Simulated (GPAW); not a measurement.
**Near-edge structure at the Cu K edge of CuPd (Skaergaardite, Pm-3m)**

Aim: the near-edge shape at the Cu K edge of CuPd (Skaergaardite, Pm-3m), and what the core hole does to it.

Method: X-ray absorption from dipole matrix elements to empty bands, plane-wave PAW LDA, in GPAW 26.7.0.

The database entry behind the starting cell differs from later determinations by our own check (about 0.35 % long), so it need not match the best structure at ambient conditions.

## 1. The structure

Symmetry: Pm-3m, No. 221, cubic system. The conventional cell has a = 2.988 Å, b = 2.988 Å, c = 2.988 Å, α = 90.00°, β = 90.00°, γ = 90.00°. Nearest to Pd lie 8 Cu at 2.59 Å. Cu has 8 Pd at 2.59 Å nearest. Farther neighbours are not listed.

As a file:

```cif
data_structure
_symmetry_space_group_name_H-M 'Pm-3m'
_symmetry_Int_Tables_number 221
_cell_length_a 2.9880
_cell_length_b 2.9880
_cell_length_c 2.9880
_cell_angle_alpha 90.000
_cell_angle_beta 90.000
_cell_angle_gamma 90.000
_cell_volume 26.68
loop_
_atom_site_label
_atom_site_type_symbol
_atom_site_symmetry_multiplicity
_atom_site_Wyckoff_symbol
_atom_site_fract_x
_atom_site_fract_y
_atom_site_fract_z
_atom_site_occupancy
Pd1 Pd 1 b 0.50000 0.50000 0.50000 1
Cu1 Cu 1 a 0.00000 0.00000 0.00000 1
```

## 2. The field without a hole

The ground state comes first: it tells whether the system has a gap, which decides how the excited electron is treated.

scf.py reads:

```python
import numpy as np
from ase import Atoms
from ase.parallel import parprint, paropen
from gpaw import GPAW, PW, FermiDirac, Mixer, MixerDif, setup_paths
from gpaw.test import gen
setup_paths.insert(0, '.')
gen('Cu', name='nch1s', xcname='LDA', corehole=(1, 0, 0), write_xml=True)
from gpaw.mpi import world
world.barrier()

atoms = Atoms('PdCu',
    cell=[[2.988, 0, 0],
     [0, 2.988, 0],
     [0, 0, 2.988]],
    scaled_positions=[[0.5, 0.5, 0.5],
     [0, 0, 0]],
    pbc=True)
atoms.calc = calc = GPAW(legacy_gpaw=True, mode=PW(430), xc='LDA', setups={1: 'nch1s'},
    kpts={'size': (8, 8, 8), 'gamma': True}, occupations=FermiDirac(0.05),
    charge=0, mixer=Mixer(0.1, 5, 50), maxiter=150,
    convergence={'density': 0.0001}, txt='scf.txt')
energy = atoms.get_potential_energy() + calc.get_reference_energy()
ef = calc.get_fermi_level()
out = dict(energy=energy, fermi=ef, forces=atoms.get_forces().tolist())
parprint(f'all-electron energy {energy:.4f} eV, Fermi level {ef:.4f} eV')
ev = np.array([[calc.get_eigenvalues(k, s) for k in range(len(calc.get_ibz_k_points()))] for s in range(calc.get_number_of_spins())])
out['homo'], out['lumo'], out['counts'] = ev[ev < ef].max(), ev[ev > ef].min(), sorted(set((ev < ef).sum((0, 2)).tolist()))
out['filled'] = (ev[:, 0] < ef).sum(1).tolist()
import json
with paropen('out.json', 'w') as f:
    json.dump(out, f)
```

On the command line:

```bash
$ OMP_NUM_THREADS=1 mpirun -n 4 gpaw python scf.py
```

Numbers of over 12 decimals in the logs are rounded to 6 here.

Output:

```text
Input parameters:
  convergence: {density: 0.0001}
  kpts: {gamma: True,
         size: (8, 8, 8)}
  maxiter: 150
  mixer: {backend: pulay,
          beta: 0.1,
          method: separate,
          nmaxold: 5,
          weight: 50}
  mode: {ecut: 430.0,
         name: pw}
  occupations: {fixmagmom: False,
                name: fermi-dirac,
                width: 0.05}
  setups: {1: nch1s}

Initialize ...

[... PAW data sets ...]

Reference energy: -182049.175150  # eV

Spin-paired calculation

[... convergence settings ...]
Symmetries present (total): 48
  [... symmetry matrices ...]

512 k-points: 8 x 8 x 8 Monkhorst-Pack grid + [1/16,1/16,1/16]
35 k-points in the irreducible part of the Brillouin zone
       k-points in crystal coordinates                weights
   0:     0.00000000    0.00000000    0.00000000          1/512
   1:     0.12500000    0.00000000    0.00000000          6/512
   2:     0.12500000    0.12500000    0.00000000         12/512
   3:     0.12500000    0.12500000    0.12500000          8/512
   4:     0.25000000    0.00000000    0.00000000          6/512
   5:     0.25000000    0.12500000    0.00000000         24/512
   6:     0.25000000    0.12500000    0.12500000         24/512
   7:     0.25000000    0.25000000    0.00000000         12/512
   8:     0.25000000    0.25000000    0.12500000         24/512
   9:     0.25000000    0.25000000    0.25000000          8/512
          ...
  34:     0.50000000    0.50000000    0.50000000          1/512

Wave functions: Plane wave expansion
  Cutoff energy: 430.000 eV
  Number of coefficients (min, max): 515, 554
  Pulay-stress correction: 0.000000 eV/Ang^3 (de/decut=0.000000)
  Using FFTW library
  Wavefunction extrapolation:
    Improved wavefunction reuse through dual PAW basis

Occupation numbers: Fermi-Dirac:
  width: 0.0500  # eV

Eigensolver
   Davidson(niter=2)

Densities:
  Coarse grid: 15*15*15 grid
  Fine grid: 30*30*30 grid
  Total Charge: 0.000000

Density mixing:
  Method: separate
  Backend: pulay
  Linear mixing parameter: 0.1
  old densities: 5
  Width of damping distribution: 1.1
  Damping of long wavelength oscillations: 50

[... Hamiltonian set-up ...]
Number of atoms: 2
Number of atomic orbitals: 21
Number of bands in calculation: 21
Number of valence electrons: 27
Bands to converge: occupied

... initialized

Initializing position-dependent things.

Density initialized from atomic densities
Creating initial wave functions:
  21 bands from LCAO basis set

Positions:
   0 Pd     1.494000    1.494000    1.494000    ( 0.0000,  0.0000,  0.0000)
   1 Cu     0.000000    0.000000    0.000000    ( 0.0000,  0.0000,  0.0000)

Unit cell:
           periodic     x           y           z      points  spacing
  1. axis:    yes    2.988000    0.000000    0.000000    15     0.1992
  2. axis:    yes    0.000000    2.988000    0.000000    15     0.1992
  3. axis:    yes    0.000000    0.000000    2.988000    15     0.1992

  Lengths:   2.988000   2.988000   2.988000
  Angles:   90.000000  90.000000  90.000000

Effective grid spacing dv^(1/3) = 0.1992

iter:   1   -12.255230
iter:   2   -11.032392   -1.63  -1.18
iter:   3   -10.109740   -0.90  -1.31
iter:   4   -10.020286   -2.70  -1.97
iter:   5   -10.000790   -2.50  -1.98
iter:   6    -9.967859   -2.75  -2.13
iter:   7    -9.968312   -4.72  -3.34
iter:   8    -9.968039c  -4.46  -2.99
iter:   9    -9.968007c  -5.31  -3.75
iter:  10    -9.967978c  -6.41  -3.97
iter:  11    -9.967971c  -6.81  -4.32c
iter:  12    -9.967974c  -7.59c -4.56c

Converged after 12 iterations.

Dipole moment: (-0.000000, -0.000000, -0.000000) |e|*Ang

Energy contributions relative to reference atoms: (reference = -182049.175150)

Kinetic:        -15.183371
Potential:       +8.068326
External:        +0.000000
XC:              -2.759575
Entropy (-ST):   -0.014857
Local:           -0.085926
SIC:             +0.000000
--------------------------
Free energy:     -9.975402
Extrapolated:    -9.967974

Showing only first 2 kpts
 Kpt  Band  Eigenvalues  Occupancy
  0    11      7.89382    1.76812
  0    12      7.89382    1.76812
  0    13      7.89382    1.76812
  0    14     16.93608    0.00000

  1    11      7.62641    1.99875
  1    12      7.62641    1.99875
  1    13      7.80940    1.95267
  1    14     15.28895    0.00000

Fermi level: 7.99540

No gap
No difference between direct/indirect transitions

Forces in eV/Ang:
  0 Pd    0.00000    0.00000    0.00000
  1 Cu   -0.00000   -0.00000   -0.00000
Scalar-relativistic atomic LDA calculation for Cu (Copper, Z=29)
Core hole in 1s state (1s occupation: 2.0)
600 radial gridpoints.
|------------------------------------------------|
|------------------------------------------------|
[... the atom generator's iteration count ...]

Energy contributions:
-------------------------
Kinetic:    +1675.285700
XC:           -64.895881
Potential:  -3262.312180
-------------------------
Total:      -1651.922361

state      eigenvalue         ekin         rmax
-----------------------------------------------
1s^2.0 :  -324.467727   418.664247        0.034
2s^2.0 :   -38.956231    78.634526        0.197
2p^6.0 :   -33.679353    76.825479        0.158
3s^2.0 :    -4.193271    17.288793        0.614
3p^6.0 :    -2.647366    15.189343        0.619
3d^10.0:    -0.195673     9.285239        0.600
4s^1.0 :    -0.178486     1.169252        2.257
4p^0.0 :    -0.028757     0.396770        3.504
-----------------------------------------------
(units: Bohr and Hartree)

Generating PAW setup
Kinetic energy of the core from tauc = 1596.294566
Cutoffs:
rc(s)=2.200
rc(p)=2.200
rc(d)=2.000
rc(vbar)=1.800
rc(comp)=2.000
rc(nct)=2.200

Kinetic energy of the core states: 1581.264061
Charge: 0.0
Core electrons: 18.0
Valence electrons: 11.0
Pseudo-core charge: 0.387458
Shape function alpha=2.500
Pseudo-electron charge 4.216968
state    eigenvalue         norm
--------------------------------
4s(1) :    -0.178486     1.057125
*s    :     0.821514
4p(0) :    -0.028757     1.001617
*p    :     0.971243
3d(10):    -0.195673     0.277238
*d    :     0.804327
--------------------------------

Diagonalizing with gridspacing h=0.050

state   all-electron     PAW
-------------------------------
4s:      -0.178486    -0.178572
4p:      -0.028757    -0.028678
3d:      -0.195673    -0.196155
*f:                    0.071609
-------------------------------
all-electron energy -182059.1431 eV, Fermi level 7.9954 eV
```

Wall time 5.3 s (4 MPI ranks of Arm Neoverse V2, shared host); peak memory 0.16 GiB.

The mesh shows no gap, so the system is treated as a metal and the core electron is put at the Fermi level (neutral cell).

## 3. Spectrum without a core hole, Cu atom 2

This cheap baseline ignores the attraction of the hole: it shows the absorber's empty states as they are in the ground state. The data set with a hole of occupation 0 only carries the core orbital.

The absorber has 8 Pd at 2.59 Å and 6 Cu at 2.99 Å (cube and octahedron, as in bcc, site symmetry m-3m).

xas.py reads:

```python
import numpy as np
from ase import Atoms
from ase.parallel import parprint, paropen
from gpaw import GPAW, PW, FermiDirac, Mixer, MixerDif, setup_paths
from gpaw.test import gen
setup_paths.insert(0, '.')
gen('Cu', name='nch1s', xcname='LDA', corehole=(1, 0, 0), write_xml=True)
from gpaw.mpi import world
world.barrier()

atoms = Atoms('PdCu',
    cell=[[2.988, 0, 0],
     [0, 2.988, 0],
     [0, 0, 2.988]],
    scaled_positions=[[0.5, 0.5, 0.5],
     [0, 0, 0]],
    pbc=True)
atoms.calc = calc = GPAW(legacy_gpaw=True, mode=PW(430), xc='LDA', setups={1: 'nch1s'},
    kpts={'size': (11, 11, 11), 'gamma': True}, occupations=FermiDirac(0.1),
    charge=0, mixer=Mixer(0.1, 5, 50), maxiter=150,
    convergence={'density': 0.0001}, txt='scf.txt')
energy = atoms.get_potential_energy() + calc.get_reference_energy()
ef = calc.get_fermi_level()
out = dict(energy=energy, fermi=ef, forces=atoms.get_forces().tolist())
parprint(f'all-electron energy {energy:.4f} eV, Fermi level {ef:.4f} eV')
ev = np.array([[calc.get_eigenvalues(k, s) for k in range(len(calc.get_ibz_k_points()))] for s in range(calc.get_number_of_spins())])
out['homo'], out['lumo'], out['counts'] = ev[ev < ef].max(), ev[ev > ef].min(), sorted(set((ev < ef).sum((0, 2)).tolist()))
out['filled'] = (ev[:, 0] < ef).sum(1).tolist()

from ase.units import Ha
from gpaw.xas import dipole_matrix_elements
nb = int(calc.get_number_of_electrons() / 2) + 24
top = nb
nscf = calc.fixed_density(kpts={'size': (9, 9, 9), 'gamma': True},
    convergence={'eigenstates': 1.0}, txt='nscf.txt')
nscf.diagonalize_full_hamiltonian(nbands=nb)
cell = atoms.cell.array
ops = [cell.T @ U.T @ np.linalg.inv(cell.T) for U in nscf.wfs.kd.symmetry.op_scc]
E = np.arange(-25, 34, 0.1)
fwhm = np.interp(E, [4, 25], [1.55, 3.5])
Y, X, zero, highest = 0, 0, 1e9, 1e9
for spin in range(nscf.get_number_of_spins()):
    wfs = nscf.wfs
    A = dipole_matrix_elements(wfs.setups[1])
    eps = np.zeros((wfs.kd.nibzkpts, nb))
    d = np.zeros((3, A.shape[1], wfs.kd.nibzkpts, nb), complex)
    for kpt in wfs.kpt_u:
        if kpt.s == spin and 1 in kpt.P_ani:
            eps[kpt.k] = kpt.eps_n * Ha
            d[:, :, kpt.k] = (kpt.weight * wfs.nspins / 2) ** 0.5 * np.inner(A, kpt.P_ani[1])
    world.sum(eps)
    world.sum(d)
    T = np.einsum('amkn,bmkn->abkn', d, d.conj()).real
    T = sum(np.einsum('ai,ijkn,bj->abkn', R, T, R) for R in ops) / len(ops)
    empty = eps > ef
    zero, highest = min(zero, eps[empty].min()), min(highest, eps[:, top - 1].min())
    lines = [(eps, T, empty)] if spin == 0 else lines + [(eps, T, empty)]
for eps, T, empty in lines:
    f = np.einsum('aakn->akn', T).reshape(3, -1)
    x = eps.ravel() - zero
    w = np.interp(x, E, fwhm) / 2.35482
    g = np.exp(-0.5 * ((E[:, None] - x) / w) ** 2) / (w * (2 * np.pi) ** 0.5)
    Y = Y + (f * empty.ravel()) @ g.T
    X = X + (f * ~empty.ravel()) @ g.T
out.update(E=E.round(2).tolist(), xas=Y.tolist(), xes=X.tolist(), zero=zero, valid=highest - zero, nk=len(eps), nb=nb)
for i in range(0, len(E), 10):
    parprint(f'{E[i]:7.2f}', *(f'{v:10.3e}' for v in Y[:, i]))
import json
with paropen('out.json', 'w') as f:
    json.dump(out, f)
```

On the command line:

```bash
$ OMP_NUM_THREADS=1 mpirun -n 4 gpaw python xas.py
```

Output:

```text
Input parameters:
  convergence: {density: 0.0001}
  kpts: {gamma: True,
         size: (11, 11, 11)}
  maxiter: 150
  mixer: {backend: pulay,
          beta: 0.1,
          method: separate,
          nmaxold: 5,
          weight: 50}
  mode: {ecut: 430.0,
         name: pw}
  occupations: {fixmagmom: False,
                name: fermi-dirac,
                width: 0.1}
  setups: {1: nch1s}

Initialize ...

[...]
*d    :     0.804327
--------------------------------

Diagonalizing with gridspacing h=0.050

state   all-electron     PAW
-------------------------------
4s:      -0.178486    -0.178572
4p:      -0.028757    -0.028678
3d:      -0.195673    -0.196155
*f:                    0.071609
-------------------------------
all-electron energy -182059.1408 eV, Fermi level 8.0697 eV
[...]
32.00  1.873e-07  1.873e-07  1.873e-07
  33.00  1.848e-07  1.848e-07  1.848e-07
[key lines of the parts left out:]
Converged after 12 iterations.
Dipole moment: (-0.000000, -0.000000, -0.000000) |e|*Ang
Free energy:     -9.989888
Fermi level: 8.06975
```

It took 9.5 s on 4 MPI ranks; peak memory 0.2 GiB.

The Cu K spectrum, Cu atom 2, no core hole (energy from the lowest empty level; intensity scaled to a mean of 1 over the first 20 eV):

| E (eV) | intensity |
| --- | --- |
| -2.0 | 0.00 |
| -1.5 | 0.00 |
| -1.0 | 0.02 |
| -0.5 | 0.07 |
| 0.0 | 0.15 |
| 0.5 | 0.25 |
| 1.0 | 0.39 |
| 1.5 | 0.49 |
| 2.0 | 0.53 |
| 2.5 | 0.53 |
| 3.0 | 0.56 |
| 3.5 | 0.58 |
| 4.0 | 0.52 |
| 4.5 | 0.45 |
| 5.0 | 0.44 |
| 5.5 | 0.44 |
| 6.0 | 0.43 |
| 6.5 | 0.46 |
| 7.0 | 0.57 |
| 7.5 | 0.72 |
| 8.0 | 0.86 |
| 8.5 | 0.99 |
| 9.0 | 1.14 |
| 9.5 | 1.29 |
| 10.0 | 1.40 |
| 10.5 | 1.46 |
| 11.0 | 1.51 |
| 11.5 | 1.53 |
| 12.0 | 1.52 |
| 12.5 | 1.50 |
| 13.0 | 1.47 |
| 13.5 | 1.43 |
| 14.0 | 1.41 |
| 14.5 | 1.38 |
| 15.0 | 1.34 |
| 15.5 | 1.29 |
| 16.0 | 1.25 |
| 16.5 | 1.25 |
| 17.0 | 1.29 |
| 17.5 | 1.34 |
| 18.0 | 1.37 |
| 18.5 | 1.35 |
| 19.0 | 1.28 |
| 19.5 | 1.19 |
| 20.0 | 1.11 |
| 20.5 | 1.04 |
| 21.0 | 1.00 |
| 21.5 | 0.97 |
| 22.0 | 0.94 |
| 22.5 | 0.91 |
| 23.0 | 0.87 |
| 23.5 | 0.84 |
| 24.0 | 0.83 |
| 24.5 | 0.83 |
| 25.0 | 0.85 |
| 25.5 | 0.88 |
| 26.0 | 0.90 |
| 26.5 | 0.91 |
| 27.0 | 0.91 |
| 27.5 | 0.90 |
| 28.0 | 0.88 |
| 28.5 | 0.87 |
| 29.0 | 0.87 |
| 29.5 | 0.89 |
| 30.0 | 0.94 |
| 30.5 | 1.00 |
| 31.0 | 1.07 |
| 31.5 | 1.12 |
| 32.0 | 1.15 |

Main maxima below 30 eV (height): 3.4 eV (0.58), 11.8 eV (1.53), 18.0 eV (1.37) and 26.6 eV (0.91). A K edge sees empty p states on the absorber.

The same matrix elements for filled bands give the Cu K emission of Cu atom 2 (ground-state approximation; energy from the lowest empty level, largest value 1):

```csv
E (eV),emission
-24.00,0.00
-23.25,0.00
-22.50,0.00
-21.75,0.00
-21.00,0.00
-20.25,0.00
-19.50,0.00
-18.75,0.00
-18.00,0.00
-17.25,0.00
-16.50,0.00
-15.75,0.00
-15.00,0.00
-14.25,0.00
-13.50,0.00
-12.75,0.00
-12.00,0.00
-11.25,0.00
-10.50,0.00
-9.75,0.00
-9.00,0.00
-8.25,0.01
-7.50,0.03
-6.75,0.07
-6.00,0.18
-5.25,0.39
-4.50,0.72
-3.75,0.98
-3.00,0.97
-2.25,0.84
-1.50,0.64
-0.75,0.41
0.00,0.18
0.75,0.04
1.50,0.00
2.25,0.00
3.00,0.00
```

Emission maxima: -3.4 eV (1.00).

## 4. Supercell without a hole, the energy reference

The photon energy needs a difference of total energies, so the cell and mesh of the coming hole run are first run without a hole.

scf.py, as its differences from that of step 2:

```diff
@@ -10,11 +10,27 @@
 
-atoms = Atoms('PdCu',
-    cell=[[2.988, 0, 0],
-     [0, 2.988, 0],
-     [0, 0, 2.988]],
-    scaled_positions=[[0.5, 0.5, 0.5],
-     [0, 0, 0]],
+atoms = Atoms('Pd9Cu9',
+    cell=[[2.988, 0, 5.976],
+     [-5.976, 2.988, 0],
+     [0, -5.976, 2.988]],
+    scaled_positions=[[0.38888889, 0.94444444, 0.72222222],
+     [0.83333333, 0.16666667, 0.83333333],
+     [0.72222222, 0.61111111, 0.05555556],
+     [0.61111111, 0.05555556, 0.27777778],
+     [0.27777778, 0.38888889, 0.94444444],
+     [0.5, 0.5, 0.5],
+     [0.16666667, 0.83333333, 0.16666667],
+     [0.05555556, 0.27777778, 0.38888889],
+     [0.94444444, 0.72222222, 0.61111111],
+     [0, 0, 0],
+     [0.44444444, 0.22222222, 0.11111111],
+     [0.33333333, 0.66666667, 0.33333333],
+     [0.22222222, 0.11111111, 0.55555556],
+     [0.88888889, 0.44444444, 0.22222222],
+     [0.11111111, 0.55555556, 0.77777778],
+     [0.77777778, 0.88888889, 0.44444444],
+     [0.66666667, 0.33333333, 0.66666667],
+     [0.55555556, 0.77777778, 0.88888889]],
     pbc=True)
-atoms.calc = calc = GPAW(legacy_gpaw=True, mode=PW(430), xc='LDA', setups={1: 'nch1s'},
-    kpts={'size': (8, 8, 8), 'gamma': True}, occupations=FermiDirac(0.05),
+atoms.calc = calc = GPAW(legacy_gpaw=True, mode=PW(430), xc='LDA', setups={9: 'nch1s'},
+    kpts={'size': (4, 4, 4), 'gamma': True}, occupations=FermiDirac(0.1),
     charge=0, mixer=Mixer(0.1, 5, 50), maxiter=150,
```

On the command line:

```bash
$ OMP_NUM_THREADS=1 mpirun -n 4 gpaw python scf.py
```

Output:

```text
Input parameters:
  convergence: {density: 0.0001}
  kpts: {gamma: True,
         size: (4, 4, 4)}
  maxiter: 150
  mixer: {backend: pulay,
          beta: 0.1,
          method: separate,
          nmaxold: 5,
          weight: 50}
  mode: {ecut: 430.0,
         name: pw}
  occupations: {fixmagmom: False,
                name: fermi-dirac,
                width: 0.1}
  setups: {9: nch1s}

Initialize ...

[...]
*s    :     0.821514
4p(0) :    -0.028757     1.001617
*p    :     0.971243
3d(10):    -0.195673     0.277238
*d    :     0.804327
--------------------------------

Diagonalizing with gridspacing h=0.050

state   all-electron     PAW
-------------------------------
4s:      -0.178486    -0.178572
4p:      -0.028757    -0.028678
3d:      -0.195673    -0.196155
*f:                    0.071609
-------------------------------
all-electron energy -1638532.3029 eV, Fermi level 8.0980 eV
[key lines of the parts left out:]
Converged after 16 iterations.
Dipole moment: (-0.000000, 0.000000, 0.000000) |e|*Ang
Free energy:    -89.921363
Fermi level: 8.09803
```

Elapsed: 99 s, on 4 MPI ranks; peak memory 0.4 GiB.

Reference energy: -1638532.303 eV with the cores included.

[end of part 1 of 3]

[Banner, clock and machine lines of the logs are left out without a mark of their own.]

[Logs are printed without paths, hosts, clocks, repeated set-up lines and the standing remarks that a program may print on its own settings, such as how far it seeks lower states.]

[Hosts, paths, dates, database ids (printed as entryN), source tags and the programs' standing remarks are cut or masked in the printed files.]

[Lists of maxima count a maximum above −3 eV only where it reaches 4 % of the highest in the window and stands out from its surroundings by 2 % of it (1.5 % where it reaches 55 %); shoulders and weaker maxima are passed over, and of the rest the first, up to two pre-edge ones and the few strongest are named.]
